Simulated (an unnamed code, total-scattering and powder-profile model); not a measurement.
# Cell from a noisy scan: NaN2

Simulated profile: kinematic lines, pseudo-Voigt shape with a Gaussian part from the instrument and a Lorentzian part 0.9λ/(D cos θ) + 4ε tan θ from the sample; no absorption or asymmetry.

Set-up: Cu Kα1+Kα2 X-rays, λ = 1.5406 Å (Kα1); 10° to 80° in steps of 0.02°; instrument width H² = U tan²θ + V tan θ + W with U = 0.0229, V = -0.00387, W = 0.00979 deg²; strongest peak 100000 counts, Poisson noise, background 5 % of it at low angle. The phase is pure NaN2. The structure is made up (other elements in a known structure type) and was relaxed with DFT (r2SCAN) in that symmetry; it need not be stable. Peaks picked from the smoothed scan:

```csv
2θ (°),height,FWHM (°)
24.367,2.0,0.131
33.483,9.2,0.152
41.838,100.0,0.172
49.922,14.2,0.199
59.841,18.8,0.136
60.001,9.4,0.053
61.449,2.8,0.140
70.331,0.8,0.143
75.669,7.1,0.147
75.890,3.6,0.098
```

Picked widths are read at half the prominence, so those of peaks with close neighbours or at the end of the range are artefacts. Some picked peaks are Kα2 partners.

Q: What cell do the peaks give, and how far can it be trusted?

On hexagonal axes (1/d² = 4(h² + hk + k²)/(3a²) + l²/c²) the peaks free of neighbours at other d are 33.483° = 100, 41.838° = 101, 49.922° = 002, 59.841° = 110, 61.449° = 102, 75.669° = 201. Least squares on the picked positions gives a = 3.0886 Å, c = 3.6506 Å, r.m.s. 0.0039° in 2θ. The other picked peaks are weak, overlap or lie at the end of the range, and are left out of the fit. Where Kα1 and Kα2 aren't resolved the maximum lies above the Kα1 position, which biases the cell low.

The simulation used a = 3.0887 Å, c = 3.6507 Å in P6/mmm, with an ideal sample; 8 lines above 0.2 % of the strongest lie in the range and 10 maxima were picked. The fitted edges miss the true ones by up to 0.0001 Å.

In the true structure no condition holds for general hkl: the lattice is primitive. The space group sets no further condition on zones or rows. Absences alone leave P3, P-3, P312, P321, P3m1, P31m, P-31m, P-3m1, P6, P-6, P6/m, P622, P6mm, P-6m2, P-62m and P6/mmm; intensities must choose among them.

Cost of the run (unnamed code, cell relaxation, r2SCAN, NaN2, 3 atoms, k-mesh 9×9×7, cutoff 500 eV): 7.7 s of wall time on 4 threads of Arm Neoverse V2, shared host.

[Logs are printed without paths, hosts, clocks, repeated set-up lines and the standing remarks that a program may print on its own settings, such as how far it seeks lower states.]

[A formula made up here can match a known compound.]
